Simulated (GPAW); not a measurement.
# Magnetic state of 1 ML Fe on Rh(111), fcc site, 3 substrate layers from several starts

Wanted: the moments of 1 ML Fe on Rh(111), fcc site, 3 substrate layers and the energy of each order that was tried.

Main program and level: GPAW 26.7.0; PBE; plane waves with GPAW's PAW setups, scalar-relativistic.

## 1. Set-up

The cell holds 4 atoms: 3 Rh and 1 Fe. Its edges and angles: a = 2.684 Å, b = 2.684 Å, c = 20.473 Å, α = 90.0°, β = 90.0°, γ = 120.0°. pseudomorphic film on the substrate's lattice, hard-sphere layer spacings, unrelaxed, 14 A of vacuum. Vacuum lies along c.

Structure file:

```cif
data_structure
_symmetry_space_group_name_H-M 'P 1'
_symmetry_Int_Tables_number 1
_cell_length_a 2.6840
_cell_length_b 2.6840
_cell_length_c 20.4731
_cell_angle_alpha 90.000
_cell_angle_beta 90.000
_cell_angle_gamma 120.000
_cell_volume 127.72
loop_
_atom_site_label
_atom_site_type_symbol
_atom_site_fract_x
_atom_site_fract_y
_atom_site_fract_z
_atom_site_occupancy
Rh1 Rh 0.00000 0.00000 0.34191 1
Rh2 Rh 0.66667 0.33333 0.44895 1
Rh3 Rh 0.33333 0.66667 0.55599 1
Fe4 Fe 0.00000 0.00000 0.65809 1
```

## 2. Run 1 (ferro +)

The parallel start comes first: it fits the smallest cell, keeps the most symmetry and shows whether parallel moments form.

Input file order1.py:

```python
import json
import numpy as np
from ase import Atoms
from ase.parallel import paropen, parprint
from gpaw import GPAW

atoms = Atoms(['Rh', 'Rh', 'Rh', 'Fe'],
    cell=[[2.683965, 0.0, 0.0],
         [-1.341983, 2.324382, 0.0],
         [0.0, 0.0, 20.473134]],
    scaled_positions=[[0.0, 0.0, 0.341912],
         [0.666667, 0.333333, 0.448952],
         [0.333333, 0.666667, 0.555992],
         [0.0, 0.0, 0.658088]],
    pbc=True,
    magmoms=[0.0, 0.0, 0.0, 2.8])
atoms.calc = GPAW(mode={'name': 'pw', 'ecut': 500},
    xc='PBE',
    kpts={'size': (14, 14, 1), 'gamma': True},
    occupations={'name': 'fermi-dirac', 'width': 0.05},
    convergence={'density': 1e-05, 'energy': 1e-05},
    maxiter=250,
    symmetry={'tolerance': 1e-4},
    txt='order1.txt')
e = atoms.get_potential_energy(force_consistent=True)
res = {'free_energy': e, 'energy_sigma0': atoms.get_potential_energy(), 'fermi_energy': atoms.calc.get_fermi_level()}
res['moments'] = atoms.get_magnetic_moments().tolist()
res['total'] = atoms.get_magnetic_moment()
parprint('site moments (muB):', np.round(res['moments'], 3))
parprint(f"total moment: {res['total']:.3f} muB")
parprint(f'free energy: {e:.6f} eV')
atoms.calc.write('order1.gpw')
with paropen('results.json', 'w') as f:
    json.dump(res, f)
```

Run with:

```bash
$ OMP_NUM_THREADS=1 mpirun -n 4 gpaw python order1.py > order1.log
```

Numbers of over 12 decimals in the logs are rounded to 6 here.

Output:

```text
site moments (muB): [-0.118 -0.145  0.096  2.797]
total moment: 2.701 muB
free energy: -29.202788 eV

--- order1.txt ---
Input parameters:
  mode=PW(ecut=500),
  convergence={'density': 1e-05, 'energy': 1e-05},
  kpts=MonkhorstPack(size=(14, 14, 1), gamma=True),
  maxiter=250,
  occupations=Occupations(name='fermi-dirac', width=0.05),
  symmetry=Symmetry(tolerance=0.0001),
  xc=XC(name='PBE')

Diagonalizing LCAO Hamiltonian
Converting LCAO to pw mode

       Fe

        Rh

           Rh

       Rh

Atoms  # Å, Bohr magnetons
|   | symbol |         x |        y |         z |    initial magnetic moments |
|---|--------|-----------|----------|-----------|-----------------------------|
| 0 |     Rh |  0.000000 | 0.000000 |  7.000010 | ( 0.0000,  0.0000,  0.0000) |
| 1 |     Rh |  1.341984 | 0.774793 |  9.191454 | ( 0.0000,  0.0000,  0.0000) |
| 2 |     Rh | -0.000002 | 1.549589 | 11.382899 | ( 0.0000,  0.0000,  0.0000) |
| 3 |     Fe |  0.000000 | 0.000000 | 13.473124 | ( 0.0000,  0.0000,  2.8000) |

Unit cell  # Å
| periodic |         x |        y |         z |   lengths |     angles |
|----------|-----------|----------|-----------|-----------|------------|
|      yes |  2.683965 | 0.000000 |  0.000000 |  2.683965 |  90.000000 |
|      yes | -1.341983 | 2.324382 |  0.000000 |  2.683965 |  90.000000 |
|      yes |  0.000000 | 0.000000 | 20.473134 | 20.473134 | 120.000008 |

Number of symmetries: 6

BZ-sampling:
  Number of BZ points: 196
  Number of IBZ points: 24

  Monkhorst-Pack size: [14, 14, 1]
  Monkhorst-Pack shift: [0.035714, 0.035714, 0.0]

K-points  # in reciprocal-cell coordinates
|     |                                coordinates |     weight |
|-----|--------------------------------------------|------------|
|   0 | (  0.00000000,   0.00000000,   0.00000000) | 0.00510204 |
|   1 | (  0.07142857,   0.00000000,   0.00000000) | 0.03061224 |
|   2 | (  0.14285714,  -0.07142857,   0.00000000) | 0.03061224 |
|   3 | (  0.14285714,   0.00000000,   0.00000000) | 0.03061224 |
|   4 | (  0.21428571,  -0.07142857,   0.00000000) | 0.06122449 |
|   5 | (  0.21428571,   0.00000000,   0.00000000) | 0.03061224 |
|   6 | (  0.28571429,  -0.14285714,   0.00000000) | 0.03061224 |
|   7 | (  0.28571429,  -0.07142857,   0.00000000) | 0.06122449 |
|   8 | (  0.28571429,   0.00000000,   0.00000000) | 0.03061224 |
|   9 | (  0.35714286,  -0.14285714,   0.00000000) | 0.06122449 |
| ... |                                            |            |
|  23 | (  0.50000000,   0.50000000,   0.00000000) | 0.01530612 |

Plane wave coefficients: 3297
Cutoff: 500.0 eV

Spin-components: 2 (collinear spins)
Bands:           38
Projectors:      24
Spin-degeneracy: 1
Datatype:        complex128

Parallelization:
  kpt:    4
  domain: 1
  band:   1

Density:
  Valence electrons: 53.0
  Components: 2
  Grid points: [ 14  14 108]
  Charge: 0.0  # |e|

Potential:
  Grid points: [ 14  14 108]

species:
  Rh:
    name:    Rhodium
    Z:       45.0
    valence: 15
    core:    30
    charge:  0.0  # [|e|]
    compensation charges:
      type: gauss
      rc: 0.38  # [Å]
      lmax: 2
    cutoffs:
      filter: 2.48  # [Å]
      core: 2.35  # [Å]
    projectors
    | kind |    occ | energy [eV] | rcut [Å] |
    |------|--------|-------------|----------|
    |   5s |  1.000 |      -4.297 |    1.270 |
    |   4p |  6.000 |     -50.429 |    1.381 |
    |   5p |  0.000 |      -0.852 |    1.381 |
    |   4d |  8.000 |      -5.942 |    1.244 |
    |    s |        |      22.915 |    1.270 |
    |    d |        |      21.270 |    1.244 |

    Using partial waves for Rh as LCAO basis

  Fe:
    name:    Iron
    Z:       26.0
    valence: 8
    core:    18
    charge:  0.0  # [|e|]
    compensation charges:
      type: gauss
      rc: 0.33  # [Å]
      lmax: 2
    cutoffs:
      filter: 2.06  # [Å]
      core: 2.67  # [Å]
    projectors
    | kind |    occ | energy [eV] | rcut [Å] |
    |------|--------|-------------|----------|
    |   4s |  2.000 |      -5.291 |    1.164 |
    |   4p |  0.000 |      -1.326 |    1.058 |
    |   3d |  6.000 |      -7.505 |    1.058 |
    |    s |        |      21.920 |    1.164 |
    |    p |        |      25.885 |    1.058 |
    |    d |        |      19.706 |    1.058 |

    Using partial waves for Fe as LCAO basis

Reference energy: -425023.395600  # eV

eigensolver:
  PPCG
  Converge bands: occupied
  niter=2

density mixing:
  MSR1-Mixer
  Pratt-step length: 0.05
  Maximum mixing coefficient: 0.75
  Old densities: 10
  SVD Regularization: 0.005
  Good broyden scale: 1.0
  Trust region scale: 1.0
  Backstep threshold: 4.0
  History deletion threshold: 6.0
  Fourier metric: weight=20.0, sigma=0.015

occupation numbers:
  Fermi-Dirac:
    width: 0.0500  # eV

poisson solver:
  ecut: 4000.0  # eV

xc functional:
  name: PBE with 2 nearest neighbor stencil

convergence criteria:
- Maximum integral of absolute [dens]ity change: 1e-05 electrons / valence electron
- Maximum [total energy] change in last 3 cyles: 1e-05 eV / valence electron
- Maximum integral of absolute [eigenst]ate change: 4e-08 eV^2 / valence electron
maximum number of iterations: 250

SCF iterations
|iter     |      energy | eigst |  dens |  magmom |
|---------|-------------|-------|-------|---------|
|iter:   1|       0s |  -34.840640 | +0.21 |       |  +2.8036|
|iter:   2|       3s |  -73.896528 | -0.42 | -0.70 |  +2.6937|
|iter:   3|       5s |  -31.029469 | -0.82 | -0.51 |  +2.7038|
|iter:   4|       8s |  -31.694257 | -1.78 | -1.07 |  +2.6932|
|iter:   5|      10s |  -30.177309 | -2.27 | -0.92 |  +2.6365|
|iter:   6|      12s |  -30.020095 | -2.17 | -1.16 |  +2.5765|
|iter:   7|      15s |  -29.404038 | -1.99 | -1.16 |  +2.5044|
|iter:   8|      17s |  -29.189688 | -2.06 | -1.34 |  +2.4477|
|iter:   9|      20s |  -29.329058 | -2.30 | -1.51 |  +2.4042|
|iter:  10|      22s |  -29.138303 | -2.94 | -1.31 |  +2.4269|
[... 12 iterations left out ...]
|iter:  23|      54s |  -29.175817 | -5.51 | -3.24 |  +2.7269|
|iter:  24|      57s |  -29.175873c| -5.60 | -3.30 |  +2.7111|
|iter:  25|      59s |  -29.175839c| -6.10 | -3.39 |  +2.7044|
|iter:  26|      62s |  -29.175892c| -6.25 | -3.80 |  +2.7027|
|iter:  27|      64s |  -29.175836c| -6.66 | -3.70 |  +2.7019|
|iter:  28|      67s |  -29.175841c| -7.11 | -3.82 |  +2.7016|
|iter:  29|      69s |  -29.175874c| -7.57c| -3.92 |  +2.7016|
|iter:  30|      71s |  -29.175852c| -7.65c| -4.00 |  +2.7013|
|iter:  31|      72s |  -29.175852c| -7.96c| -4.86 |  +2.7013|
|iter:  32|      73s |  -29.175853c| -8.51c| -5.37c|  +2.7012|

Converged in 32 steps
Energy contributions relative to reference atoms: (reference = -425023.395600)

Energy contributions:
  Kinetic:          -2.222944
  Coulomb:          -3.824249
  Zero:             -0.175440
  External:          0.000000
  Xc:              -22.926286
  Entropy:          -0.053869
  Spinorbit:         0.000000
  ----------------------------
  Free energy:     -29.202788
  Extrapolated:    -29.175853

dipole moment: (-7.284873, -12.648536, 0.041503)  # |e|*Ang

Total magnetic moment: (0.000000, 0.000000, 2.701216)

Local magnetic moments
|        x |        y |         z |
|----------|----------|-----------|
| 0.000000 | 0.000000 | -0.118253 |  # Rh   0
| 0.000000 | 0.000000 | -0.145168 |  # Rh   1
| 0.000000 | 0.000000 |  0.095598 |  # Rh   2
| 0.000000 | 0.000000 |  2.796720 |  # Fe   3

Fermi level: 1.980
Eigenvalues  # (at kpt = [0.000, 0.000, 0.000])
| band index |      eig [eV] | occ [0-1] |      eig [eV] | occ [0-1] |
|------------|---------------|-----------|---------------|-----------|
|          0 |       -44.900 |     1.000 |       -44.981 |     1.000 |
|        ... |               |           |               |           |
|         21 |        -0.364 |     1.000 |         0.901 |     1.000 |
|         22 |        -0.364 |     1.000 |         0.901 |     1.000 |
|         23 |        -0.218 |     1.000 |         1.331 |     1.000 |
|         24 |         0.398 |     1.000 |         1.331 |     1.000 |
|         25 |         0.398 |     1.000 |         1.435 |     1.000 |
|         26 |         1.088 |     1.000 |         2.091 |     0.099 |
|         27 |         1.088 |     1.000 |         2.146 |     0.035 |
|         28 |         1.628 |     0.999 |         2.146 |     0.035 |
|         29 |         1.628 |     0.999 |         2.553 |     0.000 |
|         30 |         1.673 |     0.998 |         2.553 |     0.000 |
|         31 |         2.390 |     0.000 |         2.861 |     0.000 |
|         32 |         2.390 |     0.000 |         3.452 |     0.000 |
|         33 |         2.817 |     0.000 |         3.452 |     0.000 |
|         34 |         6.399 |     0.000 |         6.527 |     0.000 |
|         35 |         6.928 |     0.000 |         6.981 |     0.000 |
|        ... |               |           |               |           |
|         37 |         9.696 |     0.000 |         9.848 |     0.000 |

No gap
No difference between direct/indirect transitions
```

The job ended after 80 s (4 MPI ranks of Arm Neoverse V1, shared host; peak memory 0.93 GiB; 5.3 min of CPU time).

Spin moment in the augmentation sphere by atom:

```
atom  spin moment in the augmentation sphere (μB)
 Rh1                                        -0.12
 Rh2                                        -0.15
 Rh3                                         0.10
 Fe4                                         2.80
```

This step gave:

| Item | Value |
| --- | --- |
| magnetization | 2.701 μB |
| final state | ferromagnetic |

After 32 cycles the largest moment stands at 2.80 μB.

(Continued in part 2 of 2.)

[Logs and program files are shortened in this print: banners, set-up blocks, solver, clock and traceback lines can be left out without a mark of their own.]

[Logs are printed without paths, hosts, clocks, repeated set-up lines and the standing remarks that a program may print on its own settings, such as how far it seeks lower states.]

[Hosts, paths, dates, database ids (printed as entryN), source tags and the programs' standing remarks are cut or masked in the printed files.]

[Where a cell is said to come from a database of computed structures, the database is the Materials Project.]
